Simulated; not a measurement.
Computed results, one entry a study.

```json
{"subject": "The 1T-ZrS2 bilayer (AA) between two gates", "lattice_ang": [[3.6409, 0.0, 0.0], [-1.8204, 3.1531, 0.0], [0.0, 0.0, 47.9687]], "atoms": [["S", 0.6667, 0.3333, 0.4096], ["Zr", 1.0, 1.0, 0.4401], ["S", 0.3333, 0.6667, 0.4705], ["S", 0.6667, 0.3333, 0.5295], ["Zr", 0.0, 0.0, 0.5599], ["S", 0.3333, 0.6667, 0.5904]], "method": "plane-wave DFT, PBE-D3(BJ), built-in PAW (and 1 further level or step)", "program": "unnamed code", "settings_of_one_run": "cutoff 420 eV, 48×48×1 k-mesh, Fermi-Dirac occupations, smearing width 0.02585 eV, 2 layers, stack 1T-ZrS2 bilayer (AA), gates two, alike, added electrons 0, PAW set soft 2, distance from the layer to a gate 5 Å", "cost": "12 runs, 31 min in all on 4 threads of Arm Neoverse V1, shared host (the runs of this entry)", "notes": "The program’s warnings: xc potential rough in thin density. Spin-orbit coupling is left out.", "results": {"gap_with_uncharged_gates": "1.01 eV", "gate_voltage_at_10x1e13_holes_per_cm2": "-4.32 V", "gate_voltage_at_10x1e13_electrons_per_cm2": "+4.25 V", "total_capacitance_near_8x1e13_holes_per_cm2": "4.27 µF/cm²"}}
```

[Logs are printed without paths, hosts, clocks, repeated set-up lines and the standing remarks that a program may print on its own settings, such as how far it seeks lower states.]

[Hosts, paths, dates, database ids (printed as entryN), source tags and the programs' standing remarks are cut or masked in the printed files.]

[Maps of the electrostatic potential energy from the program leave out the sawtooth potential of an applied field or a dipole correction, so their vacuum need not be flat; planar profiles and work functions include it.]
